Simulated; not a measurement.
# A vacancy of N at several sites of random wurtzite alloy of AlN and GaN (72 atoms): runs compared

At which site of random wurtzite alloy of AlN and GaN (72 atoms) does a vacancy of N cost least, and what about the site decides it?

Computed with an electronic-structure code: Kohn-Sham DFT, r2SCAN, PAW (set soft_2), plane waves.

## 1. The cell as built

The cell holds 72 atoms: 18 Ga, 36 N and 18 Al. Its edges and angles: a = 9.451 Å, b = 9.452 Å, c = 10.167 Å, α = 90.0°, β = 90.0°, γ = 120.0°. It derives from AlN (wurtzite) and GaN, repeated 3×3×2. Wurtzite AlN, 3 x 3 x 2 conventional cells, 18 of 36 Al sites given to Ga at random (x = 0.500), lattice by Vegard's rule (a = 3.151 Å, c = 5.083 Å); not relaxed, displaced by a Gaussian of 0.02 Å.

Limits known from the start: Only the Γ point is sampled, in a cell whose shortest periodic width is 8 Å.

## 2. The reference run

The reference is a single point at the end of the relaxation.

Every defect cell starts from the geometry of this run and is relaxed in the fixed cell.

Its input, with most atom lines left out:

```yaml
crystal:
  lattice:
    - [9.4515, 0.0, 0.0]
    - [-4.72575, 8.18524, 0.0]
    - [0.0, 0.0, 10.167]
  atoms:
    - { symbol: Ga, position: [0.00231, 0.00239, 0.00015] }
    - { symbol: "N", position: [0.11448, 0.2286, 0.06104] }
    - { symbol: Al, position: [0.11329, 0.22433, 0.24815] }
    - { symbol: "N", position: [0.00616, 0.00421, 0.30551] }
    - { symbol: Ga, position: [0.00094, 0.00183, 0.49819] }
    - { symbol: "N", position: [0.11184, 0.22341, 0.56637] }
    - { symbol: Al, position: [0.11357, 0.22577, 0.75291] }
    [... atom lines 8 to 72 left out ...]
kpoints:
  mp_grid: { grid: [1, 1, 1] }
hamiltonian:
  xc: r2scan
scf:
  occupations: { method: fermi_dirac, width: 0.05 }
output:
  forces: true
  stress: true
  populations: true
  dos:
    method: { smearing: { sigma: 0.15 } }
    de: 0.1
    projected: { site_lists: { Al: [Al], Ga: [Ga], "N": ["N"] } }
  eigenvalues: true
  write_density: true
  write_potential: true
  volumetric_format: npy
  elf: true
```

```
free energy per atom   : -1276.1567 eV/atom
r.m.s. force component : 0.01479 eV/Å
pressure               : -0.5475 GPa
```

Filled and empty levels are parted by 3.43 eV at Γ alone; the mesh holds the band edges only if they fold onto it, so the gap at this level can be narrower or closed, while semilocal functionals tend to narrow gaps against experiment.

## 3. The runs

Each row is one run, on 4 threads of Arm Neoverse V1, shared host. The free energy is the program's total, comparable only between runs with the same functional, potentials and atoms.

```
                                 run  atoms    outcome  ionic steps, all passes  free energy (eV)     time  host memory (GiB)
           Single point at the start     72  converged                        -        -91881.740     24 s                2.3
                          Relaxation     72  converged                        4        -91883.285     79 s                2.3
Single point at the relaxed geometry     72  converged                        -        -91883.285     34 s                2.3
              Vacancy of N, site N28     71  converged                        8        -91493.269  9.9 min                3.0
              Vacancy of N, site N54     71  converged                        5        -91494.874  7.4 min                3.0
              Vacancy of N, site N60     71  converged                        5        -91493.928  6.6 min                3.0
              Vacancy of N, site N72     71  converged                        5        -91493.905  6.2 min                3.0
              Vacancy of N, site N70     71  converged                        5        -91494.538  6.6 min                3.0
```

The surroundings of site N54, the cheapest one, after relaxation: 10 atoms, nearest first, with positions taken from that point. Atoms keep their numbers of the cell before the removal, where the removed atom was number 54.

```
atom      x      y      z  distance (Å)  bonds
Ga61  -1.51   0.85  -0.60          1.84      3
Ga13   1.51   0.86  -0.60          1.84      3
Ga53  -0.01  -1.78  -0.70          1.91      3
Ga55   0.00   0.11   1.95          1.95      3
 N56   0.00  -1.79   2.52          3.09      4
 N30  -3.12  -0.02   0.08          3.12      4
  N6   3.12  -0.01   0.07          3.12      4
 N62  -1.60   2.72   0.03          3.15      4
 N14   1.60   2.72   0.03          3.16      4
 N12   1.61   0.91  -2.57          3.17      4
```

The column of bonds counts only the pairs N-Al within 2.33 Å, N-Ga within 2.38 Å; other neighbours, such as metal atoms beside each other in a compound, aren't counted, and periodic images can show an atom twice.

## 4. The sites compared

All these cells hold the same atoms, so their energies can be compared with no chemical potential.

```
site  neighbours  mean distance (Å)  atoms within 6 Å  energy over the best site (eV)  before relaxation (eV)  gain on relaxing (eV)  moment (μB)
 N54         Ga4               1.94                90                            0.00                    0.00                   0.25          1.0
 N70       AlGa3               1.93                84                            0.34                    0.32                   0.23          1.0
 N60      Al2Ga2               1.93                87                            0.95                    0.91                   0.22          1.0
 N72      Al2Ga2               1.92                86                            0.97                    0.93                   0.22          1.0
 N28       Al3Ga               1.92                85                            1.60                    1.51                   0.16          1.0
```

Neighbours are those of the relaxed host within 2.33 Å (N-Al), 2.38 Å (N-Ga); other pairs aren't counted.

## 5. What came out

The cheapest site is N54 (4 neighbours, Ga4); the dearest, N28 (4 neighbours, Al3Ga), costs 1.6 eV more. The make-up of the first shell tracks the energy: each Ga neighbour changes it by about -0.54 eV, over 4 kinds of shell. Relaxation gains 0.16 to 0.25 eV and leaves the best site the same.

**Limits.** Defects are neutral and interact with their images. The reference ran with fermi-dirac smearing of 0.05 eV, but 5 of the 5 defect cells with fermi-dirac smearing of 0.025 eV, spin polarised. In the spin-polarised runs the search for a state of lower energy was switched off. Only 5 of the 36 N sites were tried; unless symmetry makes the others alike to these, a cheaper one may exist. A local or semilocal functional tends to spread out the unpaired spin of such defects. The host structure and its lattice constant were typed by rule, without a check against the phase diagram.

The DFT runs together took 39 min of wall time.

[Logs are printed without paths, hosts, clocks, repeated set-up lines and the standing remarks that a program may print on its own settings, such as how far it seeks lower states.]

[Hosts, paths, dates, database ids (printed as entryN), source tags and the programs' standing remarks are cut or masked in the printed files.]
